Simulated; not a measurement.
**What SnCl2 monolayer (1T) distorts into**

Which phase does SnCl2 monolayer (1T) fall into along its unstable mode, and how much energy does it gain?

Calculated with an electronic-structure code; DFT PBE, scalar-relativistic, plane waves, PAW.

### 1. The structure

The cell holds 3 atoms: 1 Sn and 2 Cl. Cell: a = 4.297 Å, b = 4.297 Å, c = 29.200 Å, α = 90.0°, β = 90.0°, γ = 120.0°. Vacuum lies along c.

### 2. The dispersion

The cell comes from relaxations at this level that are not shown. Stability and thermal properties need the whole zone. Linear response on a 3×3×1 q mesh gives force constants as far as a supercell of that size would, and the tensors from the zone-centre run are typed in so that the long-range dipole term is interpolated apart.

Contents of input.yaml:

```yaml
crystal:
  lattice:
    - [4.2967131704, 0.0, 0.0]
    - [-2.1483565852, 3.7210627583, 0.0]
    - [0.0, 0.0, 29.2]
  atoms:
    - { symbol: Sn, position: [0.0, 0.0, 0.3424657534] }
    - { symbol: Cl, position: [0.3333333333, 0.6666666667, 0.3934003927] }
    - { symbol: Cl, position: [0.6666666667, 0.3333333333, 0.2915311141] }
  periodic: [true, true, false]
kpoints:
  mp_grid: { grid: [9, 9, 1] }
hamiltonian:
  xc: pbe
scf:
  occupations: { method: fixed }
output:
  eigenvalues: true
phonons:
  method: dfpt
  qmesh: [3, 3, 1]
  temperatures: { t_max: 1000, t_step: 50 }
  qpath:
    path:
      - [0.0, 0.0, 0.0]
      - [0.5, 0.0, 0.0]
      - [0.33333333, 0.33333333, 0.0]
      - [0.0, 0.0, 0.0]
    npoints: 10
  isolated: true
  non_analytic_term:
    high_frequency_dielectric_tensor: [[1.7348, 0.0, 0.0], [0.0, 1.7348, 0.0], [0.0, 0.0, 1.1387]]
    born_effective_charges:
      - { species: Sn, tensor: [[4.155, 0.0, 0.0], [0.0, 4.155, 0.0], [0.0, 0.0, 0.5232]] }
      - { species: Cl, tensor: [[-2.0775, 0.0, 0.0], [0.0, -2.0775, 0.0], [0.0, 0.0, -0.2616]] }
      - { species: Cl, tensor: [[-2.0775, 0.0, 0.0], [0.0, -2.0775, 0.0], [0.0, 0.0, -0.2616]] }
    source: "zone-centre run at this cell"
```

Run with:

```console
dft run input.yaml --threads 8 --pin off --max-ram 14336MiB --backend cpu --events-out ev --progress --plain --runs-dir out
```

Numbers of over 12 decimals in the logs are rounded to 6 here.

Log:

```text
Warning: phonons: the dynamical matrix that this run interpolates holds no multipole term above the dipole-dipole one, and a site of this crystal is no centre of inversion, so its interpolated transverse optical and acoustic branches and sound speeds can stay off near Gamma, and the density of states and the thermodynamics with them. What a run solves at a wave vector of phonons.qpoints, Gamma apart, where the deck admits one, is free of this, and under fd what a larger phonons.supercell samples
Warning: crystal.symmetry: narrowed to the stabiliser of the run's FFT grids — unitary ops 12 → 6. A phonons.method: dfpt run fills in the rows of the dynamical matrix that it does not solve by its symmetry operations, which is exact only for operations that map its FFT grids onto themselves: filled in by any other, the frequencies could depend on the order in which like atoms are typed, or, by more than the grids' own error, on where the crystal sits among the grids' points. Excluded: 6 operations. The run can therefore solve more perturbations, solve them on more k-points, or both, and cost more. [rest of the remark cut]
Engine: dft, aarch64-unknown-linux-gnu
Pseudopotentials: kind: paw
Pseudopotential: Sn, paw, valence charge 14, recommended cutoff 420 eV (normal), Sn.paw
Pseudopotential: Cl, paw, valence charge 7, recommended cutoff 420 eV (normal), Cl.paw
Functional definition: PBE
  parameter kappa = 0.804
  parameter beta = 0.066725
  exchange = pbe_x(kappa = kappa, mu = beta*pi^2/3)
  correlation = pbe_c(beta = beta)
Crystal: 3 atoms, lattice volume = 466.860 Å³
Basis set: ecut = 420 eV, 9067 PW (Γ), exchange–correlation on 60×60×400 points (8 copies of the dense FFT grid, shifted against one another)
Bands: 18, of which v1, the nominal top of the filled ones, is band 14 counted from 1 (13 counted from 0)
Symmetry: 12 space group operations
k-points: 12 of 81 (irreducible under 6 space group operations, time reversal used)
Non-local potential: Sn, projectors of the file, l = 0: 2, l = 1: 2, l = 2: 2, l = 3: 2
Non-local potential: Cl, projectors of the file, l = 0: 2, l = 1: 2, l = 2: 2
PAW form: soft (Blöchl's): semilocal exchange-correlation on the pseudo side does not see the compensation charge
PAW one-centre angular grid: Sn, 590 points (default); XC on 64 Gauss nodes
PAW one-centre angular grid: Cl, 110 points (default); XC on 64 Gauss nodes
Initial density: superposition of atomic densities (neutral atoms: chi_scale 0, normalization atom), corrected by the library's trained network
Initial wavefunctions: pseudopotential atomic-orbital guess
Functional: x = pbe(κ = 0.804, μ = 0.219515), c = pbe(β = 0.066725)
SCF iter   1: F=—  HF=-8186.150261 eV  |F-HF|=—  |Δ(HF+E_count)|=         —  Δρ=3.57e-4  dr2=2.03e-3  ethr=1.77e-3  ⟨swp⟩=6.2  Hψ=1087  notcnv=0  defer=21
preconditioner: auto → Resta (q_TF=auto, 1.707 Å⁻¹)  ε∞=1.5  [insulator: Δε(μ)=2.379 eV  Ē_g=10.039 eV  n_scr=32 (ndim 8)  ℏωp=7.3 eV  f_vac=0.779  ε∞_Penn≈1.5  vacuum switching on, ρ_ref=7.3e-3 e/Å³]
SCF iter   2: F=—  HF=-8186.149593 eV  |F-HF|=—  |Δ(HF+E_count)|=   6.68e-4  Δρ=2.35e-4  dr2=3.09e-4  ethr=7.27e-6  ⟨swp⟩=3.7  Hψ=622  notcnv=0  defer=23
SCF iter   3: F=—  HF=-8186.149718 eV  |F-HF|=—  |Δ(HF+E_count)|=   1.25e-4  Δρ=6.92e-5  dr2=3.80e-5  ethr=1.10e-6  ⟨swp⟩=3.0  Hψ=432  notcnv=0  defer=23
SCF iter   4: F=—  HF=-8186.149750 eV  |F-HF|=—  |Δ(HF+E_count)|=   3.21e-5  Δρ=2.26e-5  dr2=3.71e-6  ethr=1.36e-7  ⟨swp⟩=3.2  Hψ=438  notcnv=0  defer=23
SCF iter   5: F=—  HF=-8186.149749 eV  |F-HF|=—  |Δ(HF+E_count)|=   1.25e-6  Δρ=9.64e-6  dr2=3.67e-7  ethr=1.33e-8  ⟨swp⟩=2.6  Hψ=350  notcnv=0  defer=23
SCF iter   6: F=—  HF=-8186.149573 eV  |F-HF|=—  |Δ(HF+E_count)|=   1.76e-4  Δρ=2.54e-6  dr2=2.74e-8  ethr=1.31e-9  ⟨swp⟩=2.9  Hψ=406  notcnv=0  defer=22
SCF iter   7: F=—  HF=-8186.149573 eV  |F-HF|=—  |Δ(HF+E_count)|=   1.47e-8  Δρ=5.69e-7  dr2=1.20e-9  ethr=9.79e-11  ⟨swp⟩=2.3  Hψ=339  notcnv=0  defer=22
SCF iter   8: F=—  HF=-8186.149573 eV  |F-HF|=—  |Δ(HF+E_count)|=   1.96e-9  Δρ=1.20e-7  dr2=5.41e-11  ethr=4.30e-12  ⟨swp⟩=2.6  Hψ=421  notcnv=0  defer=22
SCF iter   9: F=-8186.149573 eV  HF=-8186.149573 eV  |F-HF|=1.18e-11  |Δ(HF+E_count)|=  3.91e-11  Δρ=9.32e-9  dr2=5.11e-13  ethr=1.00e-12  ⟨swp⟩=23.0  Hψ=2041  notcnv=0
SCF 1 converged in 9 iterations: F = -8186.149573 eV  dr2 = 5.11e-13
  greatest PAW one-centre occupation: 0.993 electrons in one spin orbital (limit 2), on the Sn atom at site 0 (counted from 0), in its partial waves of l = 2
NSCF: frozen V_eff on 12 k-points
NSCF: frozen V_eff on 25 k-points
DFPT response loops at q = (0, 0, 0) (fractional): preconditioner auto → none (the input reference at scf.mixing.eps_inf says where Resta's filter doesn't serve); β = 0.50; Broyden in place of MSR1
NSCF: frozen V_eff on 90 k-points
DFPT response loops at q = (0, 0.333333, 0) (fractional): mixed as the last ones told, above
NSCF: frozen V_eff on 90 k-points
DFPT response loops at q = (0.333333, 0.333333, 0) (fractional): mixed as the last ones told, above
SCF converged after 9 iterations
Free energy (F): -8186.149573 eV
Harris-Foulkes:  -8186.149573 eV  (|F-HF|=1.18e-11)
Internal energy: -8186.149573 eV  (E = F + TS)
E sigma→0 (E₀):  -8186.149573 eV
Fermi energy:    -6.780967 eV
--- Per-component energies (eV) ---
  E_band       = -486.959209
  E_kinetic    = 504.383213
  E_local      = -28003.954182  (includes V_loc(G=0)·N_el)
  E_nonlocal   = 23.552651
  E_hartree    = 13833.705877
  E_xc         = -597.132562
  E_vxc        = -339.595107  (∫ρ·V_xc dr)
  E_paw        = -5448.549183  (= ΣΔE_a)
  E_vpaw       = -338.757736  (= ΣTr[D̂ρ^β])
  E_aug_tail   = 0.000182  (compensation charges beyond the density's cutoff)
  E_ewald      = 11501.844431
  E_smearing   = -0.000000  (= −TS)
  E_closure    = -0.000000  (closes the sum)
  Σ components = -8186.149573   (vs F -8186.149573, Δ=0.00e0)
--- Band table (eV; the first three rows and the last of 12) ---
  k-point 0: bands = [... 10 lower, -8.7161, -8.7161, -8.4429, -7.5672, -4.4053, -2.7212, -2.7212, -0.5108]
  k-point 1: bands = [... 10 lower, -8.7877, -8.6279, -8.4350, -7.3679, -4.1355, -2.8525, -2.6112, -0.3187]
  k-point 2: bands = [... 10 lower, -8.9765, -8.5848, -8.4376, -7.1192, -3.7019, -2.7835, -2.3562, 0.0205]
  k-point 11: bands = [... 10 lower, -9.5790, -8.5198, -8.5198, -6.7810, -2.3281, -2.3281, -2.1789, 1.2068]
--- Phonons (Γ-DFPT): 6 representative perturbations + reference (Σ response iterations 24) ---
  ASR residual: 4.461e-5 → 0.000e0 eV/Å²; symmetrization residual: 2.617e-5 eV/Å²
  The last average, over the group as it would stand without the narrowing to the FFT grids, took up to 6.064e-6 eV/Å² of the zone centre's force constants
  ASR residual per site (eV/Å²): 4.46e-5 2.01e-5 7.41e-6
  Γ frequencies (cm⁻¹): 0.00 0.00 0.00 35.22 35.22 137.49 137.49 164.67 194.90
--- Phonons (arbitrary-q DFPT): 3 irreducible q on the 3×3×1 mesh ---
  q = [0.0000, 0.0000, 0.0000] (star 1, of the zone-centre solve; hermiticity 8.44e-6, symmetrization 6.02e-12, taken by the last average 9.78e-7): -0.00 0.00 0.00 35.22 35.22 137.49 137.49 164.67 194.90
  q = [0.0000, 0.3333, 0.0000] (star 6, 9 solved perturbations on 45 of 81 k-point pairs; hermiticity 5.41e-6, symmetrization 4.83e-10, taken by the last average 8.69e-7): -38.64 -28.01 44.63 62.46 73.18 126.85 150.19 163.34 190.45
  q = [0.3333, 0.3333, 0.0000] (star 2, 6 solved perturbations in 192 linear systems a pass and spin channel, the states on 45 of 81 k-point pairs; hermiticity 1.18e-5, symmetrization 1.23e-6, taken by the last average 2.74e-6): -69.95 46.86 78.73 78.73 88.72 88.72 147.68 147.68 178.30
  sum rule: each row above includes the acoustic sum rule's correction from the zone centre's row sums; it moved no ω² by more than (0.39 cm⁻¹)²
  mesh force constants: q→R imaginary residual 0.00e0; ASR residual 4.461e-5 → 0.000e0 eV/Å²; symmetrization residual 1.332e-15 eV/Å²
  interpolated dispersion: 31 rows × 9 modes
  density of states and harmonic sums: on the 18×18×1 q-mesh, interpolated from the force constants of a 3×3×1 supercell (with the dipole–dipole term of supplied tensors)
  largest difference from the sums on the solved wave vectors: F 2.67e-1 eV, S 3.47e-4 and C_V 8.00e-5 eV/K
  zero-point energy: 0.052337 eV/cell   skipped modes (ω ≤ 0): 37, of them read as no rigid motion or as one in doubt: 34 (9.506e-1 modes/cell left out, lowest -75.10 cm⁻¹)   left out of the sums: 1.07e-1 of the cell's modes: C_V's classical limit lies that fraction below 3 k_B per atom; for a crystal, a wire or a layer, F and S can be off by more, and a phonons.interpolated_qmesh denser along its periods is the remedy for the sampling
```

Run time: 95 s. Hardware: 8 threads of Arm Neoverse V2, shared host; peak memory 1.9 GiB.

Numbers from this step:

```
gap on the k-mesh                                       : 2.376 eV
sum-rule residual before enforcement                    : 4.46e-5 eV/Å²
lowest frequency on the path                            : -75.10 cm⁻¹
point group                                             : -3m
highest frequency on the path or at a solved wavevector : 194.9 cm⁻¹
area per atom                                           : 5.329 Å²
highest optical mode at the zone centre (no LO-TO term) : 194.9 cm⁻¹
lowest optical zone-centre mode                         : 35.22 cm⁻¹
lowest mode on the q mesh (acoustic modes at Γ apart)   : -69.95 cm⁻¹
```

Frequencies (cm⁻¹) solved at each irreducible wavevector; negative means imaginary. Frequencies by wavevector, by row:

```csv
q in reciprocal lattice units,star,mode 1,mode 2,mode 3,mode 4,mode 5,mode 6,mode 7,mode 8,mode 9
0 0 0,1,0,0,0,35.2,35.2,137.5,137.5,164.7,194.9
0 0.3333 0,6,-38.6,-28,44.6,62.5,73.2,126.8,150.2,163.3,190.4
0.3333 0.3333 0,2,-70,46.9,78.7,78.7,88.7,88.7,147.7,147.7,178.3
```

Interpolated from a 3×3×1 q mesh, with the LO-TO term (at Γ the limit along the path; where Γ stands inside the path, tables give the limit on arrival). Phonon branches along the path, in cm⁻¹:

| point | branch 1 | branch 2 | branch 3 | branch 4 | branch 5 | branch 6 | branch 7 | branch 8 | branch 9 |
| --- | --- | --- | --- | --- | --- | --- | --- | --- | --- |
| Γ | 0 | 0 | 0 | 35 | 35 | 138 | 138 | 165 | 195 |
| halfway | 18 | 25 | 36 | 51 | 94 | 129 | 160 | 165 | 191 |
| M | -75 | -66 | 45 | 54 | 90 | 126 | 137 | 173 | 193 |
| halfway | -71 | 34 | 46 | 60 | 88 | 112 | 139 | 164 | 185 |
| K | -70 | 47 | 79 | 79 | 89 | 89 | 148 | 148 | 178 |
| halfway | 21 | 35 | 53 | 61 | 87 | 113 | 160 | 161 | 186 |
| Γ | 0 | 0 | 0 | 35 | 35 | 138 | 138 | 165 | 195 |

The phonon branches as a text plot (rows in cm⁻¹):

```
    189 |***************************                *************
    178 |   ******          ***     ****************     ****
    167 |*******************   *****                *************
    156 | **      ****              *****  **************    ***
    144 |             ****         ***************
    133 |***********      *********                        ******
    122 |     **    ***************                   *****
    111 |       **                 **             ****
     99 |         **                 ***     *****    ***
     88 |               ***********************     **
     77 |           ****              **************
     66 |           **             ***       **     **
     54 |         **  ************* *          *******
     43 |       **  ****  **************************  *******
     32 |***********               *                *******  ****
     21 |   ********                                **   ****
      9 | ****      **                                       ***
     -2 |*                                                      *
    -13 |
    -24 |           **            *               **
    -36 |             **
    -47 |             **        **             ***
    -58 |               ****  **             **
    -69 |                 *******************
         Γ                   M           K                      Γ
```

Symmetry leaves 3 wavevectors to solve. The lowest mode among them, the acoustic zeros apart, lies at q = (0.333, 0.333, 0) and is imaginary, 70.0i cm⁻¹, so the energy falls along it. Between them the interpolated path dips to 75i cm⁻¹.

### 3. The mode frozen in, largest atomic shift 0 Å

The mode followed lies at q = (0.333, 0.333, 0) with frequency 70.0i cm⁻¹, the softest among the wavevectors solved. At small amplitude the distorted cell has space group no. 147 by a symmetry search on the positions. The undistorted cell that holds it gives the zero of energy on the same k mesh.

System of this step: SnCl2 monolayer (1T). The cell holds 9 atoms: 3 Sn and 6 Cl. Its edges and angles: a = 7.442 Å, b = 7.442 Å, c = 29.200 Å, α = 90.0°, β = 90.0°, γ = 60.0°. It derives from SnCl2. Vacuum lies along c.

Contents of input.yaml:

```yaml
crystal:
  lattice:
    - [6.4450697556, 3.7210627584, 0.0]
    - [-1.0e-10, 7.4421255167, 0.0]
    - [0.0, 0.0, 29.2]
  atoms:
    - { symbol: Sn, position: [0.0, 1.0, 0.3424657534] }
    - { symbol: Sn, position: [0.3333333333, 0.3333333333, 0.3424657534] }
    - { symbol: Sn, position: [0.6666666667, 0.6666666667, 0.3424657534] }
    - { symbol: Cl, position: [0.0, 0.3333333333, 0.3934003927] }
    - { symbol: Cl, position: [0.3333333333, 0.6666666667, 0.3934003927] }
    - { symbol: Cl, position: [0.6666666667, 1.0, 0.3934003927] }
    - { symbol: Cl, position: [0.3333333333, 1.0, 0.2915311141] }
    - { symbol: Cl, position: [0.6666666667, 0.3333333333, 0.2915311141] }
    - { symbol: Cl, position: [1.0, 0.6666666667, 0.2915311141] }
  periodic: [true, true, false]
kpoints:
  mp_grid: { grid: [6, 6, 1] }
hamiltonian:
  xc: pbe
scf:
  occupations: { method: gaussian, width: 0.02 }
output:
  forces: true
  stress: true
  eigenvalues: true
```

Log:

```text
[...]
Crystal: 9 atoms, lattice volume = 1400.579 Å³
Basis set: ecut = 420 eV, 27397 PW (Γ), exchange–correlation on 100×100×400 points (8 copies of the dense FFT grid, shifted against one another)
Bands: 51, of which v1, the nominal top of the filled ones, is band 42 counted from 1 (41 counted from 0)
Symmetry: 36 space group operations
[...]
k-points: 7 of 36
[...]
k-point 0: bands = [... 38 lower, -8.4429, -7.5672, -6.7810, -6.7810, -4.4054, -2.7212, -2.7212, -2.3282, ... 5 higher]
  k-point 1: bands = [... 38 lower, -8.4357, -7.4082, -6.8508, -6.8262, -4.1955, -2.8333, -2.7517, -2.6346, ... 5 higher]
  k-point 2: bands = [... 38 lower, -8.4117, -7.1584, -7.0340, -6.9090, -3.7311, -3.2432, -2.9582, -2.8656, ... 5 higher]
  k-point 6: bands = [... 38 lower, -8.4541, -7.0759, -7.0759, -7.0759, -3.5401, -3.5401, -3.5401, -2.2516, ... 5 higher]
[key lines of the parts left out:]
SCF converged after 7 iterations
Free energy (F): -24558.448730 eV
Fermi energy:    -5.593120 eV
P = ½ c Tr σ = 0.0019 N/m
```

Run time: 3.2 s. Hardware: 8 threads; peak memory 2.9 GiB; 24 s of CPU time.

This step gave:

```
energy from the undistorted cell : 0 meV/atom
```

### 4. The mode frozen in, largest atomic shift 0.32 Å

The atoms are moved along the unstable eigenvector, the largest shift by 0.32 Å, with the cell fixed.

Contents of input.yaml:

```yaml
crystal:
  lattice:
    - [6.4450697556, 3.7210627584, 0.0]
    - [-1.0e-10, 7.4421255167, 0.0]
    - [0.0, 0.0, 29.2]
  atoms:
    - { symbol: Sn, position: [2.355e-07, 0.9999997645, 0.3425580647] }
    - { symbol: Sn, position: [0.3333333333, 0.3333333333, 0.3424657567] }
    - { symbol: Sn, position: [0.6666664312, 0.6666669021, 0.3423734421] }
    - { symbol: Cl, position: [-0.0248260791, 0.3829823384, 0.3934003699] }
    - { symbol: Cl, position: [0.3829823385, 0.6418432891, 0.3934004155] }
    - { symbol: Cl, position: [0.6418401385, 0.9751761735, 0.3934003927] }
    - { symbol: Cl, position: [0.2836843281, 1.0248233775, 0.2915310913] }
    - { symbol: Cl, position: [0.6914900442, 0.2836843281, 0.2915311369] }
    - { symbol: Cl, position: [1.0248238265, 0.6914931949, 0.2915311141] }
  periodic: [true, true, false]
kpoints:
  mp_grid: { grid: [6, 6, 1] }
hamiltonian:
  xc: pbe
scf:
  occupations: { method: gaussian, width: 0.02 }
output:
  forces: true
  stress: true
  eigenvalues: true
  write_density: true
  write_potential: true
  elf: true
  volumetric_format: npy
```

Log:

```text
[...]
k-point 0: bands = [... 38 lower, -8.4379, -7.5063, -6.8542, -6.8103, -4.1963, -2.6942, -2.6942, -2.2225, ... 5 higher]
  k-point 1: bands = [... 38 lower, -8.4043, -7.3555, -6.9104, -6.8475, -4.0046, -2.7955, -2.6898, -2.4791, ... 5 higher]
  k-point 2: bands = [... 38 lower, -8.3741, -7.1738, -7.0182, -6.9114, -3.5914, -3.0570, -2.8730, -2.6342, ... 5 higher]
  k-point 7: bands = [... 38 lower, -8.3932, -7.1495, -7.0144, -7.0144, -3.5046, -3.3007, -3.3007, -2.2823, ... 5 higher]
[key lines of the parts left out:]
SCF converged after 6 iterations
Free energy (F): -24558.550656 eV
Fermi energy:    -5.503287 eV
P = ½ c Tr σ = 0.3824 N/m
```

Run time: 5.8 s. Hardware: 8 threads; peak memory 3.1 GiB.

This step gave:

```yaml
gap_on_the_k_mesh: 2.614 eV
energy_from_the_undistorted_cell: -11.32 meV/atom
```

The energy, extrapolated to zero smearing, is -11.32 meV/atom against the undistorted cell.

### 5. Energy along the mode, all amplitudes (two of the runs are shown above)

An imaginary frequency means negative curvature, so the energy should fall and then rise again as anharmonic terms take over.

This step gave:

| Quantity | Value |
| --- | --- |
| depth at the lowest point sampled | 11.32 meV/atom |
| largest atomic shift at that point | 0.32 Å |

Energy from the parent against largest atomic shift:

```
largest atomic shift (Å)  energy from the parent (meV/atom)
                   0.000                                  0
                   0.040                             -0.337
                   0.080                              -1.32
                   0.140                              -3.75
                   0.220                              -7.84
                   0.320                              -11.3
                   0.450                              -5.28
                   0.600                               31.8
```

Displacement at unit largest shift by atom:

| atom | x (Å) | y (Å) | z (Å) | size |
| --- | --- | --- | --- | --- |
| Sn1 | 0.00 | 0.00 | 0.01 | 0.01 |
| Sn2 | 0.00 | 0.00 | 0.00 | 0.00 |
| Sn3 | 0.00 | 0.00 | -0.01 | 0.01 |
| Cl4 | -0.50 | 0.87 | 0.00 | 1.00 |
| Cl5 | 1.00 | 0.00 | 0.00 | 1.00 |
| Cl6 | -0.50 | -0.87 | 0.00 | 1.00 |
| Cl7 | -1.00 | 0.00 | 0.00 | 1.00 |
| Cl8 | 0.50 | -0.87 | 0.00 | 1.00 |
| Cl9 | 0.50 | 0.87 | 0.00 | 1.00 |

The lowest of the steps tried is at 0.32 Å, 11.3 meV/atom below the parent; the bottom of the well need not coincide with a step.

(Continued in part 2 of 2.)

[Logs are printed without paths, hosts, clocks, repeated set-up lines and the standing remarks that a program may print on its own settings, such as how far it seeks lower states.]

[Hosts, paths, dates, database ids (printed as entryN), source tags and the programs' standing remarks are cut or masked in the printed files.]
